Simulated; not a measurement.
**Simulated STM of Cr(100)-p(2x2)-Tl surface alloy**

What would an STM show on Cr(100)-p(2x2)-Tl surface alloy at several biases?

Calculated with an electronic-structure code; plane-wave DFT, PBE-D3(BJ), built-in PAW, in the first sound run; inputs show where later runs differ.

## Step 1: Starting point

The cell holds 20 atoms: 19 Cr and 1 Tl. Its edges and angles: a = 5.760 Å, b = 5.760 Å, c = 23.156 Å, α = 90.0°, β = 90.0°, γ = 90.0°. Vacuum lies along c.

## Step 2: Relaxing the slab

The structure is relaxed first, because levels and dipoles at a surface follow the positions of the outer atoms.

Input file input.yaml:

```yaml
crystal:
  lattice:
    - [5.76, 0.0, 0.0]
    - [0.0, 5.76, 0.0]
    - [0.0, 0.0, 23.156]
  atoms:
    - { symbol: Cr, position: [0.0, 0.0, 0.367075488], spin: 2.0 }
    - { symbol: Cr, position: [0.0, 0.5, 0.367075488], spin: 2.0 }
    - { symbol: Cr, position: [0.5, 0.0, 0.367075488], spin: 2.0 }
    - { symbol: Cr, position: [0.5, 0.5, 0.367075488], spin: 2.0 }
    - { symbol: Cr, position: [0.25, 0.25, 0.4292623942], spin: -2.0 }
    - { symbol: Cr, position: [0.25, 0.75, 0.4292623942], spin: -2.0 }
    - { symbol: Cr, position: [0.75, 0.25, 0.4292623942], spin: -2.0 }
    - { symbol: Cr, position: [0.75, 0.75, 0.4292623942], spin: -2.0 }
    - { symbol: Cr, position: [0.0, 0.0, 0.4914493004], spin: 2.0 }
    - { symbol: Cr, position: [0.0, 0.5, 0.4914493004], spin: 2.0 }
    - { symbol: Cr, position: [0.5, 0.0, 0.4914493004], spin: 2.0 }
    - { symbol: Cr, position: [0.5, 0.5, 0.4914493004], spin: 2.0 }
    - { symbol: Cr, position: [0.25, 0.25, 0.5536362066], spin: -2.0 }
    - { symbol: Cr, position: [0.25, 0.75, 0.5536362066], spin: -2.0 }
    - { symbol: Cr, position: [0.75, 0.25, 0.5536362066], spin: -2.0 }
    - { symbol: Cr, position: [0.75, 0.75, 0.5536362066], spin: -2.0 }
    - { symbol: Cr, position: [0.0, 0.0, 0.6158231128], spin: 2.0 }
    - { symbol: Cr, position: [0.0, 0.5, 0.6158231128], spin: 2.0 }
    - { symbol: Cr, position: [0.5, 0.0, 0.6158231128], spin: 2.0 }
    - { symbol: Tl, position: [0.5, 0.5, 0.632924512] }
magnetization:
  spin_polarized: true
kpoints:
  mp_grid: { grid: [5, 5, 1] }
hamiltonian:
  xc: pbe
  dispersion: d3bj
scf:
  occupations: { method: fermi_dirac, width: 0.1 }
  convergence: { dr2_threshold: 1.0e-08 }
efield:
  axis: 3
  dipole_correction: true
  ramp_position: 0.97
  ramp_width: 0.06
relax:
  f_tol: 0.015
  max_steps: 90
  constraints: [{ sites: [0, 1, 2, 3, 4, 5, 6, 7] }]
output:
  write_potential: true
  write_density: true
  volumetric_format: npy
```

Run with:

```
$ dft run input.yaml --threads 8 --pin off --max-ram 12288MiB --backend cpu --events-out ev --progress --plain --runs-dir out
```

Numbers of over 12 decimals in the logs are rounded to 6 here.

Log:

```text
Engine: dft, aarch64-unknown-linux-gnu
Pseudopotentials: kind: paw
Pseudopotential: Cr, paw, valence charge 14, recommended cutoff 420 eV (normal), Cr.paw
Pseudopotential: Tl, paw, valence charge 13, recommended cutoff 420 eV (normal), Tl.paw
Functional definition: PBE
  parameter kappa = 0.804
  parameter beta = 0.066725
  exchange = pbe_x(kappa = kappa, mu = beta*pi^2/3)
  correlation = pbe_c(beta = beta)
Crystal: 20 atoms, lattice volume = 768.261 Å³
Basis set: ecut = 420 eV, 15089 PW (Γ), exchange–correlation on 80×80×320 points (8 copies of the dense FFT grid, shifted against one another)
Bands: 191, of which v1, the nominal top of the filled ones, is band 140 counted from 1 (139 counted from 0)
Symmetry: 8 space group operations
k-points: 6 of 25
Non-local potential: Cr, projectors of the file, l = 0: 3, l = 1: 2, l = 2: 3, l = 3: 1
Non-local potential: Tl, projectors of the file, l = 0: 2, l = 1: 2, l = 2: 2, l = 3: 1
PAW form: soft (Blöchl's): semilocal exchange-correlation on the pseudo side does not see the compensation charge
PAW one-centre angular grid: Cr, 590 points (default); XC on 64 Gauss nodes
PAW one-centre angular grid: Tl, 590 points (default); XC on 64 Gauss nodes
Initial density: superposition of atomic densities (neutral atoms: chi_scale 0, normalization atom)
Starting moments: Σ|m| = 38 μB on 19 of 20 sites
Initial wavefunctions: pseudopotential atomic-orbital guess
Functional: x = pbe(κ = 0.804, μ = 0.219515), c = pbe(β = 0.066725)
SCF iter   1: F=—  HF=-75651.344682 eV  |F-HF|=—  |Δ(HF+E_count)|=         —  Δρ=5.98e-2 (↑5.47e-2 ↓5.98e-2)  dr2=1.25e2  dr2_m=1.73e0  M=7.658 μB ∫|m|=29.913 μB  β_m=1.00  ethr=3.10e-3  p=-0.000 e·Å  D=-1.07e-6 V/Å  ΔV_dip=0.00 eV  dr2_dipole=1.66e-1  V_vac-E_F(+/−)=6.22/6.22 eV  ⟨swp⟩=9.4  Hψ=11099  notcnv=0
Mixer restart at iter 1: flushing history
efield: sawtooth ramp at fractional position 0.9700 (set: `efield.ramp_position`, or a place that a band, a saddle search or an elastic batch's reference lends), width 0.0600; the density the first Hamiltonian is built on has a dipole p = -0.000 e·Å; the dipole correction subtracts the counter field D = -1.07e-6 V/Å, which shifts the + side's vacuum level by +0.00 eV against the − side's; the planar-averaged density in the ramp window peaks in size at 3.3e-6 e/Å³
preconditioner: auto → LDOS  [metal: Δε(μ)=0.008 eV  Ē_g=5.412 eV  σ=0.100 eV  W_gap=0.02  n_scr=148 (ndim 8)  ℏωp=15.1 eV  f_vac=0.588  D(μ)=12.61/eV (n_scr^D=68)]
spin=Collinear: LDOS preconditioning applied to the charge; magnetization (m = ρ↑ − ρ↓) channel mixes plain (no charge-response kernel on spin).
SCF iter   2: F=—  HF=-75617.569703 eV  |F-HF|=—  |Δ(HF+E_count)|=    3.38e1  Δρ=2.26e-2 (↑1.65e-2 ↓2.26e-2)  dr2=1.67e1  dr2_m=6.54e-1  M=8.460 μB ∫|m|=32.575 μB  β_m=0.35  ethr=3.10e-3  p=-0.058 e·Å  D=-1.37e-2 V/Å  ΔV_dip=0.32 eV  dr2_dipole=1.30e-3  V_vac-E_F(+/−)=5.37/5.05 eV  ⟨swp⟩=3.2  Hψ=6020  notcnv=0  defer=34
density mixer auto → msr1: a metal under ldos (density of states about μ 2.20 of a free-electron gas's, 148 screened modes)
SCF iter   3: F=—  HF=-75614.736020 eV  |F-HF|=—  |Δ(HF+E_count)|=    2.83e0  Δρ=1.47e-2 (↑1.22e-2 ↓1.47e-2)  dr2=1.66e0  dr2_m=8.73e-1  M=9.111 μB ∫|m|=33.544 μB  β_m=0.59  ethr=3.10e-3  p=-0.061 e·Å  D=-1.44e-2 V/Å  ΔV_dip=0.33 eV  dr2_dipole=1.98e-2  V_vac-E_F(+/−)=4.71/4.38 eV  ⟨swp⟩=2.8  Hψ=3913  notcnv=0  defer=11
SCF iter   4: F=—  HF=-75615.196208 eV  |F-HF|=—  |Δ(HF+E_count)|=   4.60e-1  Δρ=6.22e-3 (↑6.18e-3 ↓6.22e-3)  dr2=6.81e-2  dr2_m=2.52e-1  M=10.270 μB ∫|m|=34.604 μB  β_m=0.80  ethr=5.96e-4  p=-0.023 e·Å  D=-5.52e-3 V/Å  ΔV_dip=0.13 eV  dr2_dipole=3.67e-3  V_vac-E_F(+/−)=4.10/3.97 eV  ⟨swp⟩=3.8  Hψ=4314  notcnv=0  defer=11
SCF iter   5: F=—  HF=-75616.474009 eV  |F-HF|=—  |Δ(HF+E_count)|=         —  Δρ=1.99e-2 (↑1.99e-2 ↓1.62e-2)  dr2=2.45e-1  dr2_m=2.24e0  M=12.697 μB ∫|m|=39.997 μB  β_m=1.00  ethr=2.44e-5  p=-0.025 e·Å  D=-5.84e-3 V/Å  ΔV_dip=0.14 eV  dr2_dipole=6.86e-4  V_vac-E_F(+/−)=3.99/3.85 eV  ⟨swp⟩=3.2  Hψ=5405  notcnv=0  defer=9  κ⁻¹=8.6e-4(r=3)
SCF iter   6: F=—  HF=-75616.036770 eV  |F-HF|=—  |Δ(HF+E_count)|=   4.37e-1  Δρ=5.69e-3 (↑5.69e-3 ↓5.25e-3)  dr2=4.06e-1  dr2_m=1.08e-1  M=12.845 μB ∫|m|=41.022 μB  β_m=0.80  ethr=1.79e-5  p=-0.035 e·Å  D=-8.28e-3 V/Å  ΔV_dip=0.19 eV  dr2_dipole=8.44e-3  V_vac-E_F(+/−)=4.01/3.82 eV  ⟨swp⟩=3.2  Hψ=5867  notcnv=0  defer=11
SCF iter   7: F=—  HF=-75615.927475 eV  |F-HF|=—  |Δ(HF+E_count)|=   1.09e-1  Δρ=2.08e-3 (↑2.08e-3 ↓1.16e-3)  dr2=7.27e-2  dr2_m=1.24e-2  M=12.779 μB ∫|m|=40.518 μB  β_m=0.66  ethr=1.79e-5  p=-0.027 e·Å  D=-6.46e-3 V/Å  ΔV_dip=0.15 eV  dr2_dipole=9.30e-3  V_vac-E_F(+/−)=3.99/3.85 eV  ⟨swp⟩=3.0  Hψ=5075  notcnv=0  defer=16
SCF iter   8: F=—  HF=-75615.912867 eV  |F-HF|=—  |Δ(HF+E_count)|=   1.46e-2  Δρ=6.10e-4 (↑5.17e-4 ↓6.10e-4)  dr2=7.06e-3  dr2_m=1.59e-3  M=12.797 μB ∫|m|=40.485 μB  β_m=0.60  ethr=1.79e-5  p=-0.034 e·Å  D=-8.04e-3 V/Å  ΔV_dip=0.19 eV  dr2_dipole=1.55e-3  V_vac-E_F(+/−)=3.98/3.80 eV  ⟨swp⟩=2.1  Hψ=4136  notcnv=0  defer=18
SCF iter   9: F=—  HF=-75615.912230 eV  |F-HF|=—  |Δ(HF+E_count)|=   6.37e-4  Δρ=3.10e-4 (↑3.10e-4 ↓2.68e-4)  dr2=1.33e-3  dr2_m=5.02e-4  M=12.816 μB ∫|m|=40.512 μB  β_m=0.71  ethr=2.53e-6  p=-0.038 e·Å  D=-8.89e-3 V/Å  ΔV_dip=0.21 eV  dr2_dipole=3.50e-4  V_vac-E_F(+/−)=3.98/3.78 eV  ⟨swp⟩=2.3  Hψ=3181  notcnv=0  defer=16
SCF iter  10: F=—  HF=-75615.912557 eV  |F-HF|=—  |Δ(HF+E_count)|=   3.26e-4  Δρ=1.54e-4 (↑1.54e-4 ↓1.05e-4)  dr2=4.62e-4  dr2_m=6.90e-5  M=12.841 μB ∫|m|=40.572 μB  β_m=0.71  ethr=4.77e-7  p=-0.042 e·Å  D=-9.93e-3 V/Å  ΔV_dip=0.23 eV  dr2_dipole=5.65e-5  V_vac-E_F(+/−)=3.98/3.75 eV  ⟨swp⟩=2.2  Hψ=3130  notcnv=0  defer=17
SCF iter  11: F=—  HF=-75615.912631 eV  |F-HF|=—  |Δ(HF+E_count)|=   7.39e-5  Δρ=1.11e-4 (↑1.11e-4 ↓1.07e-4)  dr2=9.74e-5  dr2_m=5.96e-5  M=12.851 μB ∫|m|=40.598 μB  β_m=0.68  ethr=1.65e-7  p=-0.044 e·Å  D=-1.04e-2 V/Å  ΔV_dip=0.24 eV  dr2_dipole=1.44e-6  V_vac-E_F(+/−)=3.97/3.73 eV  ⟨swp⟩=3.1  Hψ=4192  notcnv=0  defer=17
SCF iter  12: F=—  HF=-75615.912619 eV  |F-HF|=—  |Δ(HF+E_count)|=   1.19e-5  Δρ=6.23e-5 (↑4.54e-5 ↓6.23e-5)  dr2=2.20e-5  dr2_m=1.63e-5  M=12.851 μB ∫|m|=40.598 μB  β_m=0.68  ethr=3.49e-8  p=-0.045 e·Å  D=-1.05e-2 V/Å  ΔV_dip=0.24 eV  dr2_dipole=5.05e-7  V_vac-E_F(+/−)=3.97/3.73 eV  ⟨swp⟩=2.8  Hψ=3791  notcnv=0  defer=17
[...]
SCF iter   6: F=—  HF=-75616.190815 eV  |F-HF|=—  |Δ(HF+E_count)|=   9.79e-7  Δρ=4.68e-6 (↑4.68e-6 ↓3.97e-6)  dr2=2.16e-7  dr2_m=9.62e-8  M=12.301 μB ∫|m|=38.667 μB  β_m=0.66  ethr=2.70e-10  p=-0.062 e·Å  D=-1.46e-2 V/Å  ΔV_dip=0.34 eV  dr2_dipole=2.00e-8  V_vac-E_F(+/−)=4.05/3.71 eV  ⟨swp⟩=2.0  Hψ=3599  notcnv=0  defer=19
SCF iter   7: F=—  HF=-75616.190815 eV  |F-HF|=—  |Δ(HF+E_count)|=   2.36e-7  Δρ=2.57e-6 (↑2.57e-6 ↓2.48e-6)  dr2=5.57e-8  dr2_m=3.63e-8  M=12.301 μB ∫|m|=38.667 μB  β_m=0.68  ethr=7.75e-11  p=-0.062 e·Å  D=-1.46e-2 V/Å  ΔV_dip=0.34 eV  dr2_dipole=3.05e-9  V_vac-E_F(+/−)=4.05/3.71 eV  ⟨swp⟩=2.3  Hψ=3650  notcnv=0  defer=19
SCF iter   8: F=—  HF=-75616.190815 eV  |F-HF|=—  |Δ(HF+E_count)|=   3.49e-8  Δρ=7.54e-7 (↑7.54e-7 ↓5.22e-7)  dr2=5.31e-9  dr2_m=1.77e-9  M=12.301 μB ∫|m|=38.668 μB  β_m=0.67  ethr=2.00e-11  p=-0.062 e·Å  D=-1.46e-2 V/Å  ΔV_dip=0.34 eV  dr2_dipole=7.82e-12  V_vac-E_F(+/−)=4.05/3.71 eV  ⟨swp⟩=3.0  Hψ=4555  notcnv=0  defer=19
SCF iter   9: F=—  HF=-75616.190815 eV  |F-HF|=—  |Δ(HF+E_count)|=   2.43e-9  Δρ=3.63e-7 (↑3.63e-7 ↓3.41e-7)  dr2=9.14e-10  dr2_m=6.58e-10  M=12.301 μB ∫|m|=38.668 μB  β_m=0.64  ethr=1.90e-12  p=-0.062 e·Å  D=-1.46e-2 V/Å  ΔV_dip=0.34 eV  dr2_dipole=2.01e-12  V_vac-E_F(+/−)=4.05/3.71 eV  ⟨swp⟩=3.0  Hψ=4884  notcnv=0  defer=19
SCF iter  10: F=-75616.190815 eV  HF=-75616.190815 eV  |F-HF|=5.54e-9  |Δ(HF+E_count)|=  3.35e-10  Δρ=2.45e-7 (↑2.45e-7 ↓2.27e-7)  dr2=4.33e-9  dr2_m=5.50e-11  M=12.301 μB ∫|m|=38.668 μB  ethr=1.00e-12  p=-0.062 e·Å  D=-1.46e-2 V/Å  ΔV_dip=0.34 eV  dr2_dipole=5.80e-10  V_vac-E_F(+/−)=4.05/3.71 eV  ⟨swp⟩=5.7  Hψ=11482  notcnv=0
SCF 6 converged in 10 iterations: F = -75616.190815 eV  dr2 = 4.33e-9
relax step   6: F+E_penalty+E_count = -75616.19081534 eV  Δ(F+E_penalty+E_count) = -3.143e-4 eV  max|allowed force component| = 8.623e-3 eV/Å  Δτ_max = 0.0047 Å  (10 SCF iters, accepted)
NSCF: frozen V_eff on 6 k-points
the band table was solved once a step of the walk had ended and its energy, with any forces and stress, was formed, with the checks that follow a solve (8490 applications of the Hamiltonian). They found nothing against the state; the energy, forces and stress were not computed again (output.eigenvalues in the input reference)
WARN: The output density's exchange-correlation potential varies sharply where the density is thin. Do not read a vacuum level from v_tot or v_xc, or from such a field of the output density. On a cell that repeats whose density bears no net charge and no dipole along the vacuum's axis use v_es (v_loc + v_h of the components); under efield.dipole_correction with no amplitude use v_es + v_field, which holds any externa [...]
SCF converged after 10 iterations
Magnetization: 12.3010 μB (145.6505 up, 133.3495 down)
Absolute magnetization: 38.6685 μB (∫|ρ↑−ρ↓|, with the PAW one-centre terms)
Spin contamination: 7.4327 ħ² per cell (⟨S²⟩ above its minimum at these occupations)
Per-site moments (μB) at R_I (Å): [(2.581590, 1.028838), (2.606956, 1.028838), (2.606956, 1.028838), (2.623466, 1.028838), (-1.513051, 1.021793), (-1.513051, 1.021793), (-1.513051, 1.021793), (-1.513051, 1.021793), (1.196402, 1.025327), (1.266522, 1.021793), (1.266522, 1.021793), (1.298191, 1.025888), (-1.471035, 1.001091), (-1.471035, 1.001091), (-1.471035, 1.001091), (-1.471035, 1.001091), (2.334075, 1.001091), (2.211954, 1.004911), (2.211954, 1.004911), (-0.025648, 1.211264)]
Free energy (F): -75616.190815 eV
Harris-Foulkes:  -75616.190815 eV  (|F-HF|=5.54e-9)
Internal energy: -75615.710293 eV  (E = F + TS)
E sigma→0 (E₀):  -75615.950554 eV
Entropy (-TS):   -0.480523 eV (-24.026 meV/atom)
Fermi energy:    3.445421 eV
Dipole field:    D = -0.014621 V/Å  (p = -0.062075 e·Å, saw-weighted, corrected)
Work function:   Φ+ = 4.0503 eV   Φ− = 3.7117 eV
Levels:          The Fermi level and band energies are counted from a zero that moves with the ramp; work functions are not
--- Per-component energies (eV) ---
  E_band       = -6992.158455
  E_kinetic    = 6843.676507
  E_local      = -413779.993145  (includes V_loc(G=0)·N_el)
  E_nonlocal   = 1853.860886
  E_hartree    = 203237.282222
  E_xc         = -2872.187127
  E_vxc        = -3510.380529  (∫ρ·V_xc dr)
  E_paw        = -32902.574547  (= ΣΔE_a)
  E_vpaw       = -4873.070832  (= ΣTr[D̂ρ^β])
  E_aug_tail   = 0.007024  (compensation charges beyond the density's cutoff)
  E_efield     = 0.000454  (sawtooth field / dipole correction)
  E_vefield    = -0.821943  (∫n·V_field dr)
  E_ewald      = 162010.855895
  E_disp       = -6.638463  (pairwise vdW)
  E_smearing   = -0.480523  (= −TS)
  E_closure    = -0.000000  (closes the sum)
  Σ components = -75616.190815   (vs F -75616.190815, Δ=0.00e0)
--- Forces (eV/Å), atoms counted from 1 ---
  atom   1  Cr     0.00000000     0.00000000     0.59175640
  atom   2  Cr     0.00000000     0.00000000     0.45331808
  atom   3  Cr     0.00000000     0.00000000     0.45331808
  atom   4  Cr     0.00000000     0.00000000     0.53596623
  atom   5  Cr     0.01211977     0.01211977    -0.51639187
  atom   6  Cr     0.01211977    -0.01211977    -0.51639187
  atom   7  Cr    -0.01211977     0.01211977    -0.51639187
  atom   8  Cr    -0.01211977    -0.01211977    -0.51639187
  atom   9  Cr     0.00000000     0.00000000     0.00146731
  atom  10  Cr     0.00000000     0.00000000     0.00862283
  atom  11  Cr     0.00000000     0.00000000     0.00862283
  atom  12  Cr     0.00000000     0.00000000     0.00037685
  atom  13  Cr     0.00059687     0.00059687     0.00436198
  atom  14  Cr     0.00059687    -0.00059687     0.00436198
  atom  15  Cr    -0.00059687     0.00059687     0.00436198
  atom  16  Cr    -0.00059687    -0.00059687     0.00436198
  atom  17  Cr    -0.00000000     0.00000000    -0.00162062
  atom  18  Cr     0.00000000     0.00000000    -0.00112785
  atom  19  Cr     0.00000000     0.00000000    -0.00112785
  atom  20  Tl     0.00000000     0.00000000    -0.00143465
  max |Σ_I F_I| component: 1.81e-5 eV/Å
--- Band table (eV; the first three rows and the last of 12) ---
  k-point 0 ↑: bands = [... 136 lower, 2.9758, 3.0137, 3.0137, 3.1597, 3.1597, 3.4142, 3.4142, 3.4428, ... 47 higher]
  k-point 1 ↑: bands = [... 136 lower, 2.8624, 2.9270, 3.0038, 3.0137, 3.1494, 3.1952, 3.2422, 3.4309, ... 47 higher]
  k-point 2 ↑: bands = [... 136 lower, 2.6953, 2.7383, 2.7810, 2.9185, 2.9840, 3.1103, 3.1631, 3.2409, ... 47 higher]
  k-point 5 ↓: bands = [... 136 lower, 4.3543, 4.3887, 4.3891, 4.4138, 4.4530, 4.4548, 4.4874, 4.5211, ... 47 higher]
--- Relaxed structure (6 steps of the walk, 6 accepted, 0 SCFs on fresh bases) ---
  F+E_penalty+E_count = -75616.19081534 eV   max|allowed force component| = 8.623e-3 eV/Å
  atoms:
    - { symbol: Cr, position: [0.0, 0.0, 0.367075] }
    - { symbol: Cr, position: [0.0, 0.500000, 0.367075] }
    - { symbol: Cr, position: [0.500000, 0.0, 0.367075] }
    - { symbol: Cr, position: [0.500000, 0.500000, 0.367075] }
    - { symbol: Cr, position: [0.250000, 0.250000, 0.429262] }
    - { symbol: Cr, position: [0.250000, 0.75, 0.429262] }
    - { symbol: Cr, position: [0.75, 0.250000, 0.429262] }
    - { symbol: Cr, position: [0.75, 0.75, 0.429262] }
    - { symbol: Cr, position: [0, 0.0, 0.490817] }
    - { symbol: Cr, position: [0, 0.500000, 0.490163] }
    - { symbol: Cr, position: [0.500000, 0.0, 0.490163] }
    - { symbol: Cr, position: [0.500000, 0.500000, 0.492013] }
    - { symbol: Cr, position: [0.248708, 0.248708, 0.553009] }
    - { symbol: Cr, position: [0.248708, 0.751292, 0.553009] }
    - { symbol: Cr, position: [0.751292, 0.248708, 0.553009] }
    - { symbol: Cr, position: [0.751292, 0.751292, 0.553009] }
    - { symbol: Cr, position: [0, 0.0, 0.610712] }
    - { symbol: Cr, position: [0, 0.500000, 0.610747] }
    - { symbol: Cr, position: [0.500000, 0.0, 0.610747] }
    - { symbol: Tl, position: [0.500000, 0.500000, 0.643927] }
```

It took 8.4 min on 8 threads of Arm Neoverse N1, shared host; peak memory 5.6 GiB.

Relaxation path:

| step | energy less that of the first step (eV) | largest force component (eV/Å) |
| --- | --- | --- |
| 1 | 0.0000 | 1.3560 |
| 2 | -0.2345 | 0.3955 |
| 3 | -0.2708 | 0.1888 |
| 4 | -0.2773 | 0.0519 |
| 5 | -0.2779 | 0.0374 |
| 6 | -0.2782 | 0.0086 |

Forces are held to the 8 operations that the run works with; a distortion that breaks them can't arise in this run.

The atoms that moved most (Å):

| atom | dx | dy | dz | length |
| --- | --- | --- | --- | --- |
| Tl20 | 0.000 | 0.000 | 0.255 | 0.255 |
| Cr17 | 0.000 | 0.000 | -0.118 | 0.118 |
| Cr19 | 0.000 | 0.000 | -0.118 | 0.118 |
| Cr18 | 0.000 | 0.000 | -0.118 | 0.118 |
| Cr11 | 0.000 | 0.000 | -0.030 | 0.030 |
| Cr10 | 0.000 | 0.000 | -0.030 | 0.030 |
| Cr13 | -0.007 | -0.007 | -0.015 | 0.018 |
| Cr14 | -0.007 | 0.007 | -0.015 | 0.018 |

Numbers from this step:

```yaml
energy_at_zero_smearing: -75615.9506 eV
total_moment: 12.30 μB
work_function_upper_face: 4.050 eV
work_function_lower_face: 3.712 eV
dipole_along_the_normal: -0.06208 e·Å
step_between_the_vacuum_levels: 0.3386 eV
```

Site moment by atom:

| atom | site moment (μB) |
| --- | --- |
| Cr1 | 2.58 |
| Cr2 | 2.61 |
| Cr3 | 2.61 |
| Cr4 | 2.62 |
| Cr5 | -1.51 |
| Cr6 | -1.51 |
| Cr7 | -1.51 |
| Cr8 | -1.51 |
| Cr9 | 1.20 |
| Cr10 | 1.27 |
| Cr11 | 1.27 |
| Cr12 | 1.30 |
| Cr13 | -1.47 |
| Cr14 | -1.47 |
| Cr15 | -1.47 |
| Cr16 | -1.47 |
| Cr17 | 2.33 |
| Cr18 | 2.21 |
| Cr19 | 2.21 |
| Tl20 | -0.03 |

The relaxation took 6 steps and lowered the energy by 0.28 eV; the largest force on the free atoms ends at 0.0086 eV/Å.

The work function of the upper face is 4.05 eV.

[end of part 1 of 4]

[Logs are printed without paths, hosts, clocks, repeated set-up lines and the standing remarks that a program may print on its own settings, such as how far it seeks lower states.]

[Hosts, paths, dates, database ids (printed as entryN), source tags and the programs' standing remarks are cut or masked in the printed files.]
